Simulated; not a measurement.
# CsPbCl3 (model cell, started as cubic perovskite with Pb in the octahedra): phonon inputs changed

Which inputs matter for the phonons of CsPbCl3 (model cell, started as cubic perovskite with Pb in the octahedra), and which break the run?

Method: DFT PBEsol, scalar-relativistic, plane waves, PAW; PAW set soft_1.

### 1. The structure

It takes space group Pm-3m (No. 221, cubic). Conventional cell: a = 5.618 Å, b = 5.618 Å, c = 5.618 Å, α = 90.00°, β = 90.00°, γ = 90.00°. Cs has 12 Cl at 3.97 Å nearest. Nearest to Pb lie 6 Cl at 2.81 Å. Nearest to Cl lie 2 Pb at 2.81 Å and 4 Cs at 3.97 Å. Farther neighbours and most contacts between anions are not listed.

### 2. Zone-centre response

The cell comes from relaxations at this level that are not shown. The zone centre comes first: it holds the modes that light can see, as far as symmetry allows. The response to a homogeneous field gives the Born charges and the dielectric tensor.

input.yaml reads:

```yaml
crystal:
  lattice:
    - [5.6180085334, 0.0, 0.0]
    - [0.0, 5.6180085334, 0.0]
    - [0.0, 0.0, 5.6180085334]
  atoms:
    - { symbol: Cs, position: [0.0, 0.0, 0.0] }
    - { symbol: Pb, position: [0.5, 0.5, 0.5] }
    - { symbol: Cl, position: [0.5, 0.5, 0.0] }
    - { symbol: Cl, position: [0.5, 0.0, 0.5] }
    - { symbol: Cl, position: [0.0, 0.5, 0.5] }
kpoints:
  mp_grid: { grid: [8, 8, 8] }
hamiltonian:
  xc: pbesol
  pseudopotentials: { kind: paw, paw: { folder: soft_1 }, xc_functional: pbe }
scf:
  occupations: { method: fixed }
output:
  eigenvalues: true
phonons:
  method: dfpt
  dielectric: true
  rigid_motions: translations
```

Launch:

```sh
dft run input.yaml --threads 4 --pin off --max-ram 16384MiB --backend cpu --events-out ev --progress --plain --runs-dir out
```

Numbers of over 12 decimals in the logs are rounded to 6 here.

The log of the run:

```text
Engine: dft, aarch64-unknown-linux-gnu
Pseudopotentials: kind: paw
Pseudopotential: Cs, paw, valence charge 9, recommended cutoff 420 eV (normal), soft_1/Cs.paw
Pseudopotential: Pb, paw, valence charge 14, recommended cutoff 420 eV (normal), soft_1/Pb.paw
Pseudopotential: Cl, paw, valence charge 7, recommended cutoff 420 eV (normal), soft_1/Cl.paw
Functional definition: PBEsol
  exchange = pbesol_x
  correlation = pbesol_c
Crystal: 5 atoms, lattice volume = 177.316 Å³
Basis set: ecut = 420 eV, 3431 PW (Γ), exchange–correlation on 80×80×80 points (8 copies of the dense FFT grid, shifted against one another)
Bands: 27, of which v1, the nominal top of the filled ones, is band 22 counted from 1 (21 counted from 0)
Symmetry: 48 space group operations
k-points: 170 of 512 (irreducible under 2 space group operations, time reversal used)
Non-local potential: Cs, projectors of the file, l = 0: 3, l = 1: 2, l = 2: 2, l = 3: 2
Non-local potential: Pb, projectors of the file, l = 0: 2, l = 1: 2, l = 2: 2, l = 3: 1
Non-local potential: Cl, projectors of the file, l = 0: 2, l = 1: 2, l = 2: 1
PAW form: soft (Blöchl's): semilocal exchange-correlation on the pseudo side does not see the compensation charge
PAW frozen core: Cs, regenerated for the run's functional, and the local potential with it (the file was generated under x = pbe(κ = 0.804, μ = 0.219515), c = pbe(β = 0.066725))
PAW frozen core: Pb, regenerated for the run's functional, and the local potential with it (the file was generated under x = pbe(κ = 0.804, μ = 0.219515), c = pbe(β = 0.066725))
PAW frozen core: Cl, regenerated for the run's functional, and the local potential with it (the file was generated under x = pbe(κ = 0.804, μ = 0.219515), c = pbe(β = 0.066725))
PAW one-centre angular grid: Cs, 194 points (default); XC on 64 Gauss nodes
PAW one-centre angular grid: Pb, 590 points (default); XC on 64 Gauss nodes
PAW one-centre angular grid: Cl, 110 points (default); XC on 64 Gauss nodes
Initial density: superposition of atomic densities (chi_scale 0.1, normalization cell, long waves kept (reshape's long-wave potential 0.01 eV rms))
Initial wavefunctions: pseudopotential atomic-orbital guess
Functional: x = pbesol(κ = 0.804, μ = 0.123457), c = pbesol(β = 0.046)
SCF iter   1: F=—  HF=-20534.057119 eV  |F-HF|=—  |Δ(HF+E_count)|=         —  Δρ=2.39e-2  dr2=2.20e0  ethr=3.10e-3  ⟨swp⟩=5.0  Hψ=19358  notcnv=0  defer=289
preconditioner: auto → Resta (q_TF=auto, 2.163 Å⁻¹)  ε∞=3.0  [insulator: Δε(μ)=1.494 eV  Ē_g=12.631 eV  n_scr=26 (ndim 8)  ℏωp=18.1 eV  f_vac=0.014  ε∞_Penn≈3.0]
SCF iter   2: F=—  HF=-20533.316855 eV  |F-HF|=—  |Δ(HF+E_count)|=   7.40e-1  Δρ=1.08e-2  dr2=6.67e-1  ethr=3.10e-3  ⟨swp⟩=3.6  Hψ=10537  notcnv=0  defer=342
SCF iter   3: F=—  HF=-20532.999017 eV  |F-HF|=—  |Δ(HF+E_count)|=   3.18e-1  Δρ=3.19e-3  dr2=5.25e-2  ethr=1.52e-3  ⟨swp⟩=3.8  Hψ=10863  notcnv=0  defer=464
SCF iter   4: F=—  HF=-20532.980833 eV  |F-HF|=—  |Δ(HF+E_count)|=   1.82e-2  Δρ=1.15e-3  dr2=3.28e-3  ethr=1.19e-4  ⟨swp⟩=3.0  Hψ=8670  notcnv=0  defer=482
SCF iter   5: F=—  HF=-20532.982003 eV  |F-HF|=—  |Δ(HF+E_count)|=   1.17e-3  Δρ=1.96e-4  dr2=7.26e-5  ethr=7.46e-6  ⟨swp⟩=3.0  Hψ=7508  notcnv=0  defer=505
SCF iter   6: F=—  HF=-20532.982111 eV  |F-HF|=—  |Δ(HF+E_count)|=   1.07e-4  Δρ=2.59e-5  dr2=1.24e-6  ethr=1.65e-7  ⟨swp⟩=2.0  Hψ=8191  notcnv=0  defer=506
SCF iter   7: F=—  HF=-20532.982116 eV  |F-HF|=—  |Δ(HF+E_count)|=   5.09e-6  Δρ=7.21e-6  dr2=6.72e-8  ethr=2.83e-9  ⟨swp⟩=2.0  Hψ=8140  notcnv=0  defer=470
SCF iter   8: F=—  HF=-20532.982116 eV  |F-HF|=—  |Δ(HF+E_count)|=   3.58e-8  Δρ=1.34e-6  dr2=2.76e-9  ethr=1.53e-10  ⟨swp⟩=2.0  Hψ=7990  notcnv=0  defer=470
SCF iter   9: F=-20532.982116 eV  HF=-20532.982116 eV  |F-HF|=1.93e-10  |Δ(HF+E_count)|=   2.31e-9  Δρ=2.31e-7  dr2=9.82e-11  ethr=1.00e-12  ⟨swp⟩=15.3  Hψ=40004  notcnv=0
SCF 1 converged in 9 iterations: F = -20532.982116 eV  dr2 = 9.82e-11
  greatest PAW one-centre occupation: 0.982 electrons in one spin orbital (limit 2), on the Pb atom at site 1 (counted from 0), in its partial waves of l = 2
DFPT response loops at Γ: preconditioner auto → Resta (q_TF=auto, 2.163 Å⁻¹)  ε∞=5.7 (no band partly filled); β = 1.00, the filter's whole step (`scf.mixing.beta` (0.50) is not read by the response loops at its default; to damp them type it under 1.00, their step now; it binds the ground state too); Broyden in place of MSR1
── the response to a field inside a basis, on 10×10×10 k-points: an SCF that follows is theirs, and a resumed run solves both again ──
Bands: 23, of which v1, the nominal top of the filled ones, is band 22 counted from 1 (21 counted from 0)
k-points: 35 of 1000
Initial density: handed on by an earlier stage of this run
Initial wavefunctions: pseudopotential atomic-orbital guess (no wavefunctions were taken with the density)
Eigensolver: Dense (35 Hₖ)
SCF iter   1: F=—  HF=-20532.970226 eV  |F-HF|=—  |Δ(HF+E_count)|=         —  Δρ=7.92e-5  dr2=2.10e-6  ethr=1.00e-1
preconditioner: auto → Resta (q_TF=auto, 2.163 Å⁻¹)  ε∞=3.3  [insulator: Δε(μ)=2.140 eV  Ē_g=11.826 eV  n_scr=26 (ndim 8)  ℏωp=18.1 eV  f_vac=0.061  ε∞_Penn≈3.3]
SCF iter   2: F=—  HF=-20532.970228 eV  |F-HF|=—  |Δ(HF+E_count)|=   1.81e-6  Δρ=4.07e-5  dr2=5.87e-7  ethr=4.77e-9
SCF iter   3: F=-20532.970229 eV  HF=-20532.970229 eV  |F-HF|=3.37e-9  |Δ(HF+E_count)|=   7.67e-7  Δρ=3.51e-6  dr2=9.89e-9  ethr=1.33e-9
SCF 1 converged in 3 iterations: F = -20532.970229 eV  dr2 = 9.89e-9
  greatest PAW one-centre occupation: 0.983 electrons in one spin orbital (limit 2), on the Pb atom at site 1 (counted from 0), in its partial waves of l = 2
DFPT response loops at Γ: preconditioner auto → Resta (q_TF=auto, 2.163 Å⁻¹)  ε∞=5.3 (no band partly filled); β = 1.00, the filter's whole step (`scf.mixing.beta` (0.50) is not read by the response loops at its default; to damp them type it under 1.00, their step now; it binds the ground state too); Broyden in place of MSR1
WARN: field response: ε∞ stands inside a basis, on 10×10×10 points; the force constants stand on the 8×8×8 k-mesh, whose period is 13.43 times the interband length at k = (-0.5000, -0.5000, -0.5000), direct gap 1.842 eV, under 14: take them and everything formed from them as unconverged, and compare with a denser kpoints.mp_grid
SCF converged after 9 iterations
Free energy (F): -20532.982116 eV
Harris-Foulkes:  -20532.982116 eV  (|F-HF|=1.93e-10)
Internal energy: -20532.982116 eV  (E = F + TS)
E sigma→0 (E₀):  -20532.982116 eV
Fermi energy:    3.945298 eV
--- Per-component energies (eV) ---
  E_band       = -238.535207
  E_kinetic    = 892.681862
  E_local      = -2616.653561  (includes V_loc(G=0)·N_el)
  E_nonlocal   = 426.044366
  E_hartree    = 983.169219
  E_xc         = -702.554648
  E_vxc        = -624.683978  (∫ρ·V_xc dr)
  E_paw        = -17141.423374  (= ΣΔE_a)
  E_vpaw       = -282.262414  (= ΣTr[D̂ρ^β])
  E_aug_tail   = 0.000327  (compensation charges beyond the density's cutoff)
  E_ewald      = -2374.687937
  E_core_change = 0.441631  (= ΣΔE_core)
  E_smearing   = -0.000000  (= −TS)
  E_closure    = 0.000000  (closes the sum)
  Σ components = -20532.982116   (vs F -20532.982116, Δ=0.00e0)
--- Band table (eV; the first three rows and the last of 170) ---
  k-point 0: bands = [... 18 lower, 1.3664, 1.4719, 1.4719, 1.4719, 7.1954, 8.2031, 8.2031, 9.0891, ... 1 higher]
  k-point 1: bands = [... 18 lower, 1.3516, 1.4558, 1.4558, 1.4698, 7.3457, 8.3071, 8.3154, 9.1366, ... 1 higher]
  k-point 2: bands = [... 18 lower, 1.3156, 1.4170, 1.4170, 1.5569, 7.7025, 8.5096, 8.6113, 8.7342, ... 1 higher]
  k-point 169: bands = [... 18 lower, 1.7969, 1.7969, 1.7969, 3.9453, 5.7875, 5.7875, 5.7875, 8.9618, ... 1 higher]
--- Phonons (Γ-DFPT): 4 representative perturbations + reference, on 170 of 512 k-points (Σ response iterations 14) ---
  k mesh reduced under 2 symmetry operations, with k and −k counted as one. Each operation leaves every solved perturbation unchanged. A smaller set is not considered because the run solves the response to a homogeneous field
  ASR residual: 1.762e-4 → 0.000e0 eV/Å²; symmetrization residual: 3.289e-5 eV/Å²
  ASR residual per site (eV/Å²): 6.75e-5 6.96e-5 1.76e-4 1.76e-4 1.76e-4
  Γ frequencies (cm⁻¹): -21.53 -21.53 -21.53 0.00 0.00 0.00 20.32 20.32 20.32 51.77 51.77 51.77 136.27 136.27 136.27
  ε∞ (high-frequency dielectric tensor):
        4.040751     0.000000     0.000000
        0.000000     4.040751     0.000000
        0.000000     0.000000     4.040751
  softest optical mode at Γ: -21.53 cm⁻¹; the repairs (sum rule, projections) moved no ω² at Γ by more than (2.27 cm⁻¹)²
  Born effective charges Z* (e; rows j = field, columns β = displacement):
    site 0:
         1.32230    0.00000   -0.00000
         0.00000    1.32230    0.00000
         0.00000    0.00000    1.32230
    site 1:
         3.94993   -0.00000    0.00000
        -0.00000    3.94993    0.00000
         0.00000    0.00000    3.94993
    site 2:
        -0.72576   -0.00000   -0.00000
         0.00000   -0.72576    0.00000
        -0.00000    0.00000   -3.82071
    site 3:
        -0.72576    0.00000    0.00000
        -0.00000   -3.82071   -0.00000
         0.00000    0.00000   -0.72576
    site 4:
        -3.82071    0.00000   -0.00000
         0.00000   -0.72576    0.00000
         0.00000    0.00000   -0.72576
  Z* charge neutrality: 6.292e-3 e pre-enforcement
  solved inside a basis spanned on kpoints, on 10×10×10 k-points, its susceptibility summed on 12×12×12: ε∞ is read to err by 1.5e-2, Z* by 3.0e-2 e (field_mesh: kpoints solves on kpoints); Z* is corrected for what the basis lacks
  optical modes at Γ without the LO–TO term, one row a degenerate level:
      ω (cm⁻¹)  modes    IR ((D/Å)²/amu)
        -21.53      3             2.4923
         20.32      3             0.0000
         51.77      3             1.0658
        136.27      3            33.1216
  optical modes at Γ + LO–TO along q̂ = [1.0000, 0.0000, 0.0000]:
      ω (cm⁻¹)  modes    IR ((D/Å)²/amu)
        -21.53      2             1.6616
         17.29      1             0.0740
         20.32      3             0.0000
         51.77      2             0.7105
         55.81      1             0.0566
        136.27      2            22.0810
        231.88      1            12.0959
  optical modes at Γ + LO–TO along q̂ = [0.0000, 1.0000, 0.0000]:
      ω (cm⁻¹)  modes    IR ((D/Å)²/amu)
        -21.53      2             1.6616
         17.29      1             0.0740
         20.32      3             0.0000
         51.77      2             0.7105
         55.81      1             0.0566
        136.27      2            22.0810
        231.88      1            12.0959
  optical modes at Γ + LO–TO along q̂ = [0.0000, 0.0000, 1.0000]:
      ω (cm⁻¹)  modes    IR ((D/Å)²/amu)
        -21.53      2             1.6616
         17.29      1             0.0740
         20.32      3             0.0000
         51.77      2             0.7105
         55.81      1             0.0566
        136.27      2            22.0810
        231.88      1            12.0959
```

It took 2.8 min on 4 threads of Arm Neoverse V1, shared host; peak memory 3.4 GiB.

The column dr2 measures how far the density is from self-consistency, as an energy; F and HF (Harris–Foulkes) agree once it is small.

Numbers from this step:

| Item | Value |
| --- | --- |
| gap on the k-mesh | 1.842 eV |
| volume per atom | 35.46 Å³ |
| sum-rule residual before enforcement | 1.76e-4 eV/Å² |
| miss of the charge sum rule | 0.006292 e |
| estimated error of the dielectric tensor | 0.01520 |
| estimated error of the Born charges | 0.02986 e |
| point group | m-3m |
| highest optical mode at the zone centre (no LO-TO term) | 136.3 cm⁻¹ |
| lowest optical zone-centre mode | -21.53 cm⁻¹ |
| mean high-frequency dielectric constant | 4.041 |
| largest Born charge (third of the trace) | 3.950 e |
| top of the zone-centre spectrum with the field | 231.9 cm⁻¹ |

Without the LO-TO term. Patterns of degenerate modes are one choice out of their space. The modes at Γ (shares of kinetic energy by element, %) (negative means imaginary):

```
mode  frequency (cm⁻¹)  symmetry  Cs %  Pb %  Cl %
   1             -21.5       T1u    59     5    36
   2             -21.5       T1u    59     5    36
   3             -21.5       T1u    59     5    36
   4               0.0  acoustic    30    46    24
   5               0.0  acoustic    30    46    24
   6               0.0  acoustic    30    46    24
   7              20.3       T2u     0     0   100
   8              20.3       T2u     0     0   100
   9              20.3       T2u     0     0   100
  10              51.8       T1u    12    36    52
  11              51.8       T1u    12    36    52
  12              51.8       T1u    12    36    52
  13             136.3       T1u     0    12    88
  14             136.3       T1u     0    12    88
  15             136.3       T1u     0    12    88
```

Displacements in mode 1 (-21.5 cm⁻¹), the largest set to 1:
```
Cs1  0.11  0.94 -0.15
Pb2 -0.03 -0.22  0.04
Cl3 -0.12 -1.00  0.04
Cl4 -0.12 -0.23  0.16
Cl5 -0.03 -1.00  0.16
```

Displacements in mode 11 (51.8 cm⁻¹), the largest set to 1:
```
Cs1  0.09 -0.17 -0.36
Pb2 -0.12  0.24  0.50
Cl3  0.25 -0.48  0.39
Cl4  0.25  0.19 -1.00
Cl5 -0.10 -0.48 -1.00
```

Before it was imposed, the acoustic sum rule was missed by 1.8e-4 eV/Å² and the charge sum rule by 0.0063 e. Small misses are needed for a sound result but don't prove that mesh and cutoff are converged. The lowest optical mode is imaginary, 21.5i cm⁻¹, so the energy falls along it.

The log warns of the k mesh: “the force constants stand on the 8×8×8 k-mesh, whose period is 13.43 times the interband length at k = (-0.5000, -0.5000, -0.5000), direct gap 1.842 eV, under 14: take them and everything formed from them as unconverged”.

### 3. Response at finite wavevector

Stability and thermal properties need the whole zone. Linear response on a 2×2×2 q mesh gives force constants as far as a supercell of that size would, and the tensors from the zone-centre run are typed in so that the long-range dipole term is interpolated apart.

input.yaml, the sections that differ from step 2:

```yaml
phonons:
  method: dfpt
  qmesh: [2, 2, 2]
  temperatures: { t_max: 1000, t_step: 50 }
  qpath:
    path:
      - [[0.0, 0.0, 0.0], [0.0, 0.5, 0.0], [0.5, 0.5, 0.0], [0.0, 0.0, 0.0], [0.5, 0.5, 0.5], [0.0, 0.5, 0.0]]
      - [[0.5, 0.5, 0.5], [0.5, 0.5, 0.0]]
    npoints: 10
  non_analytic_term:
    high_frequency_dielectric_tensor: [[4.0408, 0.0, 0.0], [0.0, 4.0408, 0.0], [0.0, 0.0, 4.0408]]
    born_effective_charges:
      - { species: Cs, tensor: [[1.3223, 0.0, 0.0], [0.0, 1.3223, 0.0], [0.0, 0.0, 1.3223]] }
      - { species: Pb, tensor: [[3.9499, 0.0, 0.0], [0.0, 3.9499, 0.0], [0.0, 0.0, 3.9499]] }
      - { species: Cl, tensor: [[-0.7258, 0.0, 0.0], [0.0, -0.7258, 0.0], [0.0, 0.0, -3.8207]] }
      - { species: Cl, tensor: [[-0.7258, 0.0, 0.0], [0.0, -3.8207, 0.0], [0.0, 0.0, -0.7258]] }
      - { species: Cl, tensor: [[-3.8207, 0.0, 0.0], [0.0, -0.7258, 0.0], [0.0, 0.0, -0.7258]] }
    source: "zone-centre run at this cell"
# crystal, kpoints, hamiltonian, scf, output: as in step 2
```

The log of the run:

```text
[...]
Crystal: 5 atoms, lattice volume = 177.316 Å³
Basis set: ecut = 420 eV, 3431 PW (Γ), exchange–correlation on 80×80×80 points (8 copies of the dense FFT grid, shifted against one another)
Bands: 27, of which v1, the nominal top of the filled ones, is band 22 counted from 1 (21 counted from 0)
Symmetry: 48 space group operations
k-points: 35 of 512
[...]
SCF iter   1: F=—  HF=-20534.057177 eV  |F-HF|=—  |Δ(HF+E_count)|=         —  Δρ=2.39e-2  dr2=2.20e0  ethr=3.10e-3  ⟨swp⟩=5.0  Hψ=3962  notcnv=0  defer=61
[...]
SCF iter  10: F=-20532.982116 eV  HF=-20532.982116 eV  |F-HF|=1.09e-11  |Δ(HF+E_count)|=  2.18e-10  Δρ=4.09e-8  dr2=5.08e-12  ethr=1.00e-12  ⟨swp⟩=16.4  Hψ=7232  notcnv=0
SCF 1 converged in 10 iterations: F = -20532.982116 eV  dr2 = 5.08e-12
[...]
NSCF: frozen V_eff on 35 k-points
[...]
DFPT response loops at q = (0, 0, 0) (fractional): preconditioner auto → Resta (q_TF=auto, 2.163 Å⁻¹)  ε∞=5.7 (no band partly filled); β = 1.00, the filter's whole step (`scf.mixing.beta` (0.50) is not read by the response loops at its default; to damp them type it under 1.00, their step now; it binds the ground state too); Broyden in place of MSR1
[...]
SCF converged after 10 iterations
Free energy (F): -20532.982116 eV
[...]
Internal energy: -20532.982116 eV  (E = F + TS)
E sigma→0 (E₀):  -20532.982116 eV
Fermi energy:    3.945302 eV
[...]
--- Band table (eV; the first three rows and the last of 35) ---
  k-point 0: bands = [... 18 lower, 1.3664, 1.4719, 1.4719, 1.4719, 7.1954, 8.2031, 8.2031, 9.0891, ... 1 higher]
  k-point 1: bands = [... 18 lower, 1.3516, 1.4558, 1.4558, 1.4698, 7.3457, 8.3071, 8.3154, 9.1366, ... 1 higher]
  k-point 2: bands = [... 18 lower, 1.3156, 1.4170, 1.4170, 1.5569, 7.7025, 8.5096, 8.6113, 8.7342, ... 1 higher]
  k-point 34: bands = [... 18 lower, 1.7969, 1.7969, 1.7969, 3.9453, 5.7875, 5.7875, 5.7875, 8.9618, ... 1 higher]
--- Phonons (Γ-DFPT): 4 representative perturbations + reference (Σ response iterations 15) ---
  ASR residual: 5.114e-5 → 0.000e0 eV/Å²; symmetrization residual: 3.862e-5 eV/Å²
  ASR residual per site (eV/Å²): 2.04e-5 4.84e-6 5.11e-5 5.11e-5 5.11e-5
[...]
--- Phonons (arbitrary-q DFPT): 4 irreducible q on the 2×2×2 mesh ---
  q = [0.0000, 0.0000, 0.0000] (star 1, of the zone-centre solve; hermiticity 3.14e-5, symmetrization 2.83e-12): -21.53 -21.53 -21.53 -0.00 -0.00 -0.00 20.32 20.32 20.32 51.77 51.77 51.77 136.27 136.27 136.27
  q = [0.0000, 0.0000, -0.5000] (star 3, 9 solved perturbations in 975 linear systems a pass and spin channel, the states on 125 of 512 k-point pairs; hermiticity 7.27e-6, symmetrization 2.16e-12): -13.29 -13.29 10.52 10.52 35.23 38.61 42.94 42.94 43.82 43.82 52.10 110.91 136.48 136.48 248.14
[...]
sum rule: each row above includes the acoustic sum rule's correction from the zone centre's row sums; it moved no ω² by more than (0.63 cm⁻¹)²
  mesh force constants: q→R imaginary residual 6.57e-18; ASR residual 5.114e-5 → 0.000e0 eV/Å²; symmetrization residual 7.994e-15 eV/Å²
  interpolated dispersion: 63 rows × 15 modes
  density of states and harmonic sums: on the 12×12×12 q-mesh, interpolated from the force constants of a 2×2×2 supercell (with the dipole–dipole term of supplied tensors)
  largest difference from the sums on the solved wave vectors: F 3.48e-2 eV, S 3.65e-5 and C_V 1.56e-5 eV/K
  zero-point energy: 0.064406 eV/cell   skipped modes (ω ≤ 0): 289, of them read as no rigid motion or as one in doubt: 286 (3.394e0 modes/cell left out, lowest -47.99 cm⁻¹)   left out of the sums: 2.26e-1 of the cell's modes: C_V's classical limit lies that fraction below 3 k_B per atom; for a crystal, a wire or a layer, F and S can be off by more, and a phonons.interpolated_qmesh denser along its periods is the remedy for the sampling
```

Run time: 6.8 min. Hardware: 4 threads; peak memory 1.9 GiB.

This step gave:

```
sum-rule residual before enforcement                    : 5.11e-5 eV/Å²
lowest frequency on the path                            : -47.99 cm⁻¹
highest frequency on the path or at a solved wavevector : 262.9 cm⁻¹
lowest mode on the q mesh (acoustic modes at Γ apart)   : -47.99 cm⁻¹
```

Frequencies (cm⁻¹) solved at each irreducible wavevector; negative means imaginary. Frequencies by wavevector, by row:

| q in reciprocal lattice units | star | mode 1 | mode 2 | mode 3 | mode 4 | mode 13 | mode 14 | mode 15 |
| --- | --- | --- | --- | --- | --- | --- | --- | --- |
| 0 0 0 | 1 | -21.5 | -21.5 | -21.5 | 0 | 136.3 | 136.3 | 136.3 |
| 0 0 -0.5 | 3 | -13.3 | -13.3 | 10.5 | 10.5 | 136.5 | 136.5 | 248.1 |
| 0 -0.5 -0.5 | 3 | -47.5 | -20.6 | -20.6 | 7.9 | 136.6 | 220.9 | 256.9 |
| -0.5 -0.5 -0.5 | 1 | -48 | -48 | -48 | -11.7 | 220.6 | 220.6 | 262.9 |

Symmetry leaves 4 wavevectors to solve. The lowest mode among them, the acoustic zeros apart, lies at q = (-0.5, -0.5, -0.5) and is imaginary, 48.0i cm⁻¹, so the energy falls along it.

(Part 1 of 2 ends here.)

[Logs are printed without paths, hosts, clocks, repeated set-up lines and the standing remarks that a program may print on its own settings, such as how far it seeks lower states.]

[Hosts, paths, dates, database ids (printed as entryN), source tags and the programs' standing remarks are cut or masked in the printed files.]
